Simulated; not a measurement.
# A breaking trace: 2-atom Cu bridge, between Cu (111) faces with adatoms, part 2 of 6

Aim: conductance and force as the electrodes are drawn apart.

DFT PBE, plane waves, PAW; relaxation of a junction, electrodes held but for their tips (the session's first sound run).

So far. Step 2 (Relaxation of the scattering region, displacement 0 Å): The largest force component on a free atom ends at 0.043 eV/Å, under the limit of 0.05. The apex atoms end 6.88 Å apart, and their nearest bridge atoms lie at 2.42 Å (Cu–Cu) and 2.42 Å (Cu–Cu).

## Step 3: The open system, displacement 0 Å

This step: DFT PBE, plane waves, PAW; transmission of a junction between electrodes.

The cell is now read as a scatterer between two semi-infinite leads, named by two sites one period apart. The scattering states in its self-consistent potential are matched to the leads' states at each energy. A mesh across the current samples the surface zone of the faces.

input.yaml

```yaml
crystal:
  lattice:
    - [7.7003928471, 0.0, 0.0]
    - [3.8501964236, 6.6687358247, 0.0]
    - [0.0, 0.0, 19.2116330186]
  atoms:
    - { symbol: Cu, position: [0.833333333, 0.833333333, 0.0] }
    - { symbol: Cu, position: [0.833333333, 0.166666667, 0.0] }
    - { symbol: Cu, position: [0.833333333, 0.5, 0.0] }
    - { symbol: Cu, position: [0.166666667, 0.833333333, 0.0] }
    - { symbol: Cu, position: [0.166666667, 0.166666667, 0.0] }
    - { symbol: Cu, position: [0.166666667, 0.5, 0.0] }
    - { symbol: Cu, position: [0.5, 0.833333333, 0.0] }
    - { symbol: Cu, position: [0.5, 0.166666667, 0.0] }
    - { symbol: Cu, position: [0.5, 0.5, 0.0] }
    - { symbol: Cu, position: [0.944444444, 0.944444444, 0.10908919] }
    - { symbol: Cu, position: [0.944444444, 0.277777778, 0.10908919] }
    - { symbol: Cu, position: [0.944444444, 0.611111111, 0.10908919] }
    - { symbol: Cu, position: [0.277777778, 0.944444444, 0.10908919] }
    - { symbol: Cu, position: [0.277777778, 0.277777778, 0.10908919] }
    - { symbol: Cu, position: [0.277777778, 0.611111111, 0.10908919] }
    - { symbol: Cu, position: [0.611111111, 0.944444444, 0.10908919] }
    - { symbol: Cu, position: [0.611111111, 0.277777778, 0.10908919] }
    - { symbol: Cu, position: [0.611111111, 0.611111111, 0.10908919] }
    - { symbol: Cu, position: [0.055555556, 0.055555556, 0.218178379] }
    - { symbol: Cu, position: [0.055555556, 0.388888889, 0.218178379] }
    - { symbol: Cu, position: [0.055555556, 0.722222222, 0.218178379] }
    - { symbol: Cu, position: [0.388888889, 0.055555556, 0.218178379] }
    - { symbol: Cu, position: [0.388888889, 0.388888889, 0.218178379] }
    - { symbol: Cu, position: [0.388888889, 0.722222222, 0.218178379] }
    - { symbol: Cu, position: [0.722222222, 0.055555556, 0.218178379] }
    - { symbol: Cu, position: [0.722222222, 0.388888889, 0.218178379] }
    - { symbol: Cu, position: [0.722222222, 0.722222222, 0.218178379] }
    - { symbol: Cu, position: [0.4998324423, 0.5003535787, 0.3210701278] }
    - { symbol: Cu, position: [0.5648745421, 0.498546092, 0.4443157139] }
    - { symbol: Cu, position: [0.4351254579, 0.501453908, 0.5556842861] }
    - { symbol: Cu, position: [0.5001675577, 0.4996464213, 0.6789298722] }
    - { symbol: Cu, position: [0.277777778, 0.277777778, 0.781821621] }
    - { symbol: Cu, position: [0.277777778, 0.611111111, 0.781821621] }
    - { symbol: Cu, position: [0.277777778, 0.944444444, 0.781821621] }
    - { symbol: Cu, position: [0.611111111, 0.277777778, 0.781821621] }
    - { symbol: Cu, position: [0.611111111, 0.611111111, 0.781821621] }
    - { symbol: Cu, position: [0.611111111, 0.944444444, 0.781821621] }
    - { symbol: Cu, position: [0.944444444, 0.277777778, 0.781821621] }
    - { symbol: Cu, position: [0.944444444, 0.611111111, 0.781821621] }
    - { symbol: Cu, position: [0.944444444, 0.944444444, 0.781821621] }
    - { symbol: Cu, position: [0.388888889, 0.388888889, 0.89091081] }
    - { symbol: Cu, position: [0.388888889, 0.722222222, 0.89091081] }
    - { symbol: Cu, position: [0.388888889, 0.055555556, 0.89091081] }
    - { symbol: Cu, position: [0.722222222, 0.388888889, 0.89091081] }
    - { symbol: Cu, position: [0.722222222, 0.722222222, 0.89091081] }
    - { symbol: Cu, position: [0.722222222, 0.055555556, 0.89091081] }
    - { symbol: Cu, position: [0.055555556, 0.388888889, 0.89091081] }
    - { symbol: Cu, position: [0.055555556, 0.722222222, 0.89091081] }
    - { symbol: Cu, position: [0.055555556, 0.055555556, 0.89091081] }
kpoints:
  mp_grid: { grid: [4, 4, 1] }
scf:
  occupations: { method: fermi_dirac, width: 0.1 }
hamiltonian:
  xc: pbe
output:
  transmission: { leads: [[40, 8]], e_range: [-0.5, 0.5], de: 0.035, kmesh: [4, 4] }
  write_potential: true
  write_density: true
  volumetric_format: npy
```

The run is started by

```console
dft run input.yaml --threads 16 --pin off --max-ram 61440MiB --backend cuda --events-out ev --progress --plain --runs-dir out --max-vram 78GiB
```

Numbers of over 12 decimals in the logs are rounded to 6 here.

Output:

```text
[...]
GPU FFT provider: cuFFT
GPU libraries: cuBLAS 13.8.1, cuFFT 12.4.0, cuSOLVER 12.3.2
[...]
Crystal: 49 atoms, lattice volume = 986.554 Å³
Basis set: ecut = 420 eV, 19235 PW (Γ)
Bands: 559, of which v1, the nominal top of the filled ones, is band 466 counted from 1 (465 counted from 0)
Symmetry: 2 space group operations
[...]
k-points: 10 of 16
[...]
GPU buffer pool allocated for 393660 grid points (all kernels)
[...]
SCF iter   1: F=—  HF=-324620.416992 eV  |F-HF|=—  |Δ(HF+E_count)|=         —  Δρ=2.69e-3  dr2=2.35e-1  ethr=1.77e-3  ⟨swp⟩=6.0  Hψ=21220  notcnv=0  defer=320
[...]
SCF iter  11: F=-324620.417769 eV  HF=-324620.417769 eV  |F-HF|=2.96e-8  |Δ(HF+E_count)|=   1.02e-8  Δρ=1.52e-6  dr2=3.61e-8  ethr=1.07e-11  ⟨swp⟩=9.2  Hψ=26703  notcnv=0
SCF 1 converged in 11 iterations: F = -324620.417769 eV  dr2 = 3.61e-8
[...]
transmission: 25 of 250 steps passed
transmission: 50 of 250 steps passed
[...]
transmission: 250 of 250 steps passed
WARN: The output density's exchange-correlation potential varies sharply where the density is thin. Do not read a vacuum level from v_tot or v_xc, or from such a field of the output density. On a cell that repeats whose density bears no net charge and no dipole along the vacuum's axis use v_es (v_loc + v_h of the components); under efield.dipole_correction with no amplitude use v_es + v_field, which holds any externa [...]
SCF converged after 11 iterations
Free energy (F): -324620.417769 eV
[...]
Internal energy: -324619.758193 eV  (E = F + TS)
E sigma→0 (E₀):  -324620.087981 eV
Entropy (-TS):   -0.659576 eV (-13.461 meV/atom)
Fermi energy:    7.810640 eV
[...]
--- Band table (eV; the first three rows and the last of 10) ---
  k-point 0: bands = [... 462 lower, 7.1439, 7.2454, 7.2665, 7.2984, 7.9546, 8.0656, 8.0945, 8.1425, ... 89 higher]
  k-point 1: bands = [... 462 lower, 7.2741, 7.4386, 7.4614, 7.4823, 7.7251, 7.8002, 7.8616, 8.5346, ... 89 higher]
  k-point 2: bands = [... 462 lower, 7.7197, 7.7363, 7.9127, 8.0021, 8.0096, 8.0139, 8.0170, 8.0361, ... 89 higher]
  k-point 9: bands = [... 462 lower, 7.7296, 7.7491, 7.9005, 7.9973, 8.0102, 8.0120, 8.0291, 8.0422, ... 89 higher]
--- Transmission ---
  basis      : 451 plane waves across, 25 finite elements along
  points     : 10, standing for a mesh of 4 x 4
  on the GPU : 10 of these points
  filling    : by the input's occupations and mesh, since the crystals that have channels conduct as metals do. If one of these is a semiconductor, that mesh has misplaced its level
  energies   : 29 from -0.500000 to 0.480000 eV about the Fermi level, 0.035000 eV apart; the leads are filled to 0.000000 eV, and channels, transmission and decay are at -0.010000 eV
  crystal 0  : Cu9, at the sites [40, 8], period 2.0958 Å, over 10.48 Å; its Hamiltonian steps by up to 45.6 meV: too much for a lead, lay more layers or, if its atoms are ordered, name the step of that order
    offset         : up to 0.0000 Å between an atom of the period and one for which it stands
    filled         : 37.7 meV under the level at which it is neutral
    channels       : 7.312500e0 a spin
    conductance    : 1.1044e15 S/m² at 300 K; may be off by some 0.1 % by where its bands' edges are placed, 18.4 % from the k-mesh, 0.2 % from the distance to neutral
  junction   : crystal 0 to crystal 0, 0.35 to 17.47 Å
    transmission   : 8.074949e-1 a spin
    conductance    : 1.1532e14 S/m² at 300 K (1.1329e14 on every other point, 1.1340e14 on every other energy)
    error estimate : 1.7 % from the energy spacing and 1.5 % from band edges of the leads and from resonances (wavevectors taken as independent; lower de), 3.5 % from the k-mesh, 36.6 % from the steps of its leads' Hamiltonians or their offsets (lay more layers), 12.0 % from the distance to neutral
    resistance     : 7.7660e-3 Ω µm² beyond half of each lead's own
```

Wall time 57 s (1 × NVIDIA GB200 with 16 threads of Arm Neoverse V2, shared host); peak memory 5.1 GiB.

Numbers from this step:

| Item | Value |
| --- | --- |
| energy at zero smearing | -324620.0880 eV |
| transmission at the energy nearest the Fermi level, one spin | 0.8075 |
| step of the lead's Hamiltonian | 45.6 meV |
| conductance of the junction | 0.7643 G₀ |
| conductance of the bulk lead, a 3×3 cell, mean over the mesh | 7.320 G₀ |
| channels of the bulk lead, one spin, mean over the mesh | 7.312 |

The transmission, one spin by energy, zero at the Fermi level:

```tsv
energy (eV)	transmission, one spin
-0.500	1.36
-0.465	1.09
-0.395	0.951
-0.360	0.940
-0.325	0.936
-0.255	0.931
-0.220	0.929
-0.185	0.927
-0.115	0.915
-0.080	0.870
-0.045	0.939
-0.010	0.807
0.025	0.662
0.060	0.605
0.095	0.581
0.165	0.566
0.200	0.566
0.235	0.566
0.305	0.578
0.340	0.593
0.375	0.628
0.445	0.665
0.480	0.749
```

The open channels of the lead, one spin by energy, zero at the Fermi level:

energy (eV), open channels of the lead, one spin and a bar from the least value:
```
   -0.500       6.44 
   -0.465       6.56 ###
   -0.430       6.56 ###
   -0.395       6.56 ###
   -0.360       6.56 ###
   -0.325       6.56 ###
   -0.290       6.56 ###
   -0.255       7.31 #####################
   -0.220       7.31 #####################
   -0.185       7.69 ##############################
   -0.150       7.69 ##############################
   -0.115       7.69 ##############################
   -0.080       7.69 ##############################
   -0.045       7.31 #####################
   -0.010       7.31 #####################
    0.025       7.31 #####################
    0.060       7.31 #####################
    0.095       7.31 #####################
    0.130       7.31 #####################
    0.165       7.31 #####################
    0.200       7.31 #####################
    0.235       7.31 #####################
    0.270       7.31 #####################
    0.305       7.31 #####################
    0.340       7.31 #####################
    0.375       7.31 #####################
    0.410       7.31 #####################
    0.445       7.31 #####################
    0.480       7.31 #####################
```

Planar mean of the electrostatic potential energy, less the Fermi level against z:

```tsv
z (Å)	planar mean of the electrostatic potential energy, less the Fermi level (eV)
0.0	-17.1
0.5	-9.29
1.0	0.118
1.5	-6.70
2.0	-16.9
2.5	-11.9
3.0	-0.516
3.5	-4.12
4.0	-15.8
4.5	-13.8
5.0	-1.16
5.5	2.52
6.0	2.24
6.5	2.77
7.0	4.24
7.5	4.53
8.0	3.52
8.5	2.59
9.0	3.30
9.5	4.37
10.0	3.92
10.5	2.69
11.0	2.94
11.5	4.30
12.0	4.50
12.5	3.40
13.0	2.30
13.5	2.47
14.0	1.47
14.5	-8.65
15.0	-16.9
15.5	-9.78
16.0	-0.0824
16.5	-6.18
17.0	-16.6
17.5	-12.5
18.0	-0.805
18.5	-3.56
19.0	-15.5
```

By hand: the program gives 1.1532 × 10^14 S/m² over the cell's cross-section of 51.35 Å² = 5.135 × 10^-19 m², so one cell conducts 5.922 × 10^-5 S. Divided by G0 = 2e²/h = 7.748 × 10^-5 S this is 0.764 G0, a resistance of 16.9 kΩ.

The conductance is 0.764 G₀. The lead's Hamiltonian steps by 45.6 meV, which the program calls too much for a lead. The largest term of the program's error estimate is 37 %, from the steps of its leads' Hamiltonians or their offsets.

## Step 4: Relaxation of the scattering region, displacement 0.35 Å

This step: DFT PBE, plane waves, PAW; relaxation of a junction, electrodes held but for their tips.

The electrodes are moved to a displacement of 0.35 Å, starting from the last relaxed geometry, with the added length put in thirds behind each tip atom and into one gap between the tips; the free atoms then relax.

The cell differs from the one that the last finished run ended in (c 19.212 → 19.562 Å).

input.yaml

```yaml
crystal:
  lattice:
    - [7.7003928471, 0.0, 0.0]
    - [3.8501964236, 6.6687358247, 0.0]
    - [0.0, 0.0, 19.5616330186]
  atoms:
    - { symbol: Cu, position: [0.833333333, 0.833333333, 0.0] }
    - { symbol: Cu, position: [0.833333333, 0.166666667, 0.0] }
    - { symbol: Cu, position: [0.833333333, 0.5, 0.0] }
    - { symbol: Cu, position: [0.166666667, 0.833333333, 0.0] }
    - { symbol: Cu, position: [0.166666667, 0.166666667, 0.0] }
    - { symbol: Cu, position: [0.166666667, 0.5, 0.0] }
    - { symbol: Cu, position: [0.5, 0.833333333, 0.0] }
    - { symbol: Cu, position: [0.5, 0.166666667, 0.0] }
    - { symbol: Cu, position: [0.5, 0.5, 0.0] }
    - { symbol: Cu, position: [0.944444444, 0.944444444, 0.107137348] }
    - { symbol: Cu, position: [0.944444444, 0.277777778, 0.107137348] }
    - { symbol: Cu, position: [0.944444444, 0.611111111, 0.107137348] }
    - { symbol: Cu, position: [0.277777778, 0.944444444, 0.107137348] }
    - { symbol: Cu, position: [0.277777778, 0.277777778, 0.107137348] }
    - { symbol: Cu, position: [0.277777778, 0.611111111, 0.107137348] }
    - { symbol: Cu, position: [0.611111111, 0.944444444, 0.107137348] }
    - { symbol: Cu, position: [0.611111111, 0.277777778, 0.107137348] }
    - { symbol: Cu, position: [0.611111111, 0.611111111, 0.107137348] }
    - { symbol: Cu, position: [0.055555556, 0.055555556, 0.214274695] }
    - { symbol: Cu, position: [0.055555556, 0.388888889, 0.214274695] }
    - { symbol: Cu, position: [0.055555556, 0.722222222, 0.214274695] }
    - { symbol: Cu, position: [0.388888889, 0.055555556, 0.214274695] }
    - { symbol: Cu, position: [0.388888889, 0.388888889, 0.214274695] }
    - { symbol: Cu, position: [0.388888889, 0.722222222, 0.214274695] }
    - { symbol: Cu, position: [0.722222222, 0.055555556, 0.214274695] }
    - { symbol: Cu, position: [0.722222222, 0.388888889, 0.214274695] }
    - { symbol: Cu, position: [0.722222222, 0.722222222, 0.214274695] }
    - { symbol: Cu, position: [0.499832442, 0.500353579, 0.321289543] }
    - { symbol: Cu, position: [0.564874542, 0.498546092, 0.442329999] }
    - { symbol: Cu, position: [0.435125458, 0.501453908, 0.557670001] }
    - { symbol: Cu, position: [0.500167558, 0.499646421, 0.678710457] }
    - { symbol: Cu, position: [0.277777778, 0.277777778, 0.785725305] }
    - { symbol: Cu, position: [0.277777778, 0.611111111, 0.785725305] }
    - { symbol: Cu, position: [0.277777778, 0.944444444, 0.785725305] }
    - { symbol: Cu, position: [0.611111111, 0.277777778, 0.785725305] }
    - { symbol: Cu, position: [0.611111111, 0.611111111, 0.785725305] }
    - { symbol: Cu, position: [0.611111111, 0.944444444, 0.785725305] }
    - { symbol: Cu, position: [0.944444444, 0.277777778, 0.785725305] }
    - { symbol: Cu, position: [0.944444444, 0.611111111, 0.785725305] }
    - { symbol: Cu, position: [0.944444444, 0.944444444, 0.785725305] }
    - { symbol: Cu, position: [0.388888889, 0.388888889, 0.892862652] }
    - { symbol: Cu, position: [0.388888889, 0.722222222, 0.892862652] }
    - { symbol: Cu, position: [0.388888889, 0.055555556, 0.892862652] }
    - { symbol: Cu, position: [0.722222222, 0.388888889, 0.892862652] }
    - { symbol: Cu, position: [0.722222222, 0.722222222, 0.892862652] }
    - { symbol: Cu, position: [0.722222222, 0.055555556, 0.892862652] }
    - { symbol: Cu, position: [0.055555556, 0.388888889, 0.892862652] }
    - { symbol: Cu, position: [0.055555556, 0.722222222, 0.892862652] }
    - { symbol: Cu, position: [0.055555556, 0.055555556, 0.892862652] }
kpoints:
  mp_grid: { grid: [2, 2, 1] }
scf:
  occupations: { method: fermi_dirac, width: 0.1 }
hamiltonian:
  xc: pbe
relax:
  constraints:
    - { sites: [0, 1, 2, 3, 4, 5, 6, 7, 8, 9, 10, 11, 12, 13, 14, 15, 16, 17, 18, 19, 20, 21, 22, 23, 24, 25, 26, 31, 32, 33, 34, 35, 36, 37, 38, 39, 40, 41, 42, 43, 44, 45, 46, 47, 48] }
  f_tol: 0.05
  max_steps: 45
```

Output:

```text
[...]
GPU FFT provider: cuFFT
GPU libraries: cuBLAS 13.8.1, cuFFT 12.4.0, cuSOLVER 12.3.2
[...]
Crystal: 49 atoms, lattice volume = 1004.527 Å³
Basis set: ecut = 420 eV, 19583 PW (Γ), exchange–correlation on 108×108×270 points (8 copies of the dense FFT grid, shifted against one another)
Bands: 559, of which v1, the nominal top of the filled ones, is band 466 counted from 1 (465 counted from 0)
[...]
- { symbol: Cu, position: [0.166666667, 0.166666667, 0.0] }
    - { symbol: Cu, position: [0.166666667, 0.5, 0.0] }
    - { symbol: Cu, position: [0.5, 0.833333333, 0.0] }
    - { symbol: Cu, position: [0.500000, 0.166666667, 0.0] }
[...]
- { symbol: Cu, position: [0.722222, 0.055555556, 0.892863] }
    - { symbol: Cu, position: [0.055556, 0.388888889, 0.892863] }
    - { symbol: Cu, position: [0.055556, 0.722222222, 0.892863] }
    - { symbol: Cu, position: [0.055556, 0.055555556, 0.892863] }
[key lines of the parts left out:]
SCF converged after 10 iterations
Free energy (F): -324618.755742 eV
Fermi energy:    7.632872 eV
```

The job ended after 4.4 s (1 × NVIDIA GB200 with 16 threads; peak memory 1.5 GiB; 12 s of CPU time).

The steps of the relaxation:

```tsv
step	energy less that of the first step (eV)	largest force component (eV/Å)
1	0.0000	0.4119
2	-0.0381	0.2819
3	-0.0709	0.0480
4	-0.0709	0.0481
5	-0.0742	0.0181
```

The run keeps the 2 symmetry operations that it works with, so distortions that break them were not tested.

The atoms that moved most (Å):

```tsv
atom	dx	dy	dz	length
Cu29	-0.224	0.003	-0.032	0.226
Cu30	0.224	-0.003	0.032	0.226
Cu31	-0.011	0.002	0.100	0.101
Cu28	0.011	-0.002	-0.100	0.101
```

By hand: the energy changes by +0.1527 eV over 0.35 Å, a mean force of 0.436 eV/Å × 1.602 = 0.70 nN, on the relaxations' thin mesh.

The largest force component on a free atom ends at 0.018 eV/Å, under the limit of 0.05. The apex atoms end 7.19 Å apart, and their nearest bridge atoms lie at 2.45 Å (Cu–Cu) and 2.45 Å (Cu–Cu).

(Continued in part 3 of 6.)

[Logs are printed without paths, hosts, clocks, repeated set-up lines and the standing remarks that a program may print on its own settings, such as how far it seeks lower states.]

[Hosts, paths, dates, database ids (printed as entryN), source tags and the programs' standing remarks are cut or masked in the printed files.]
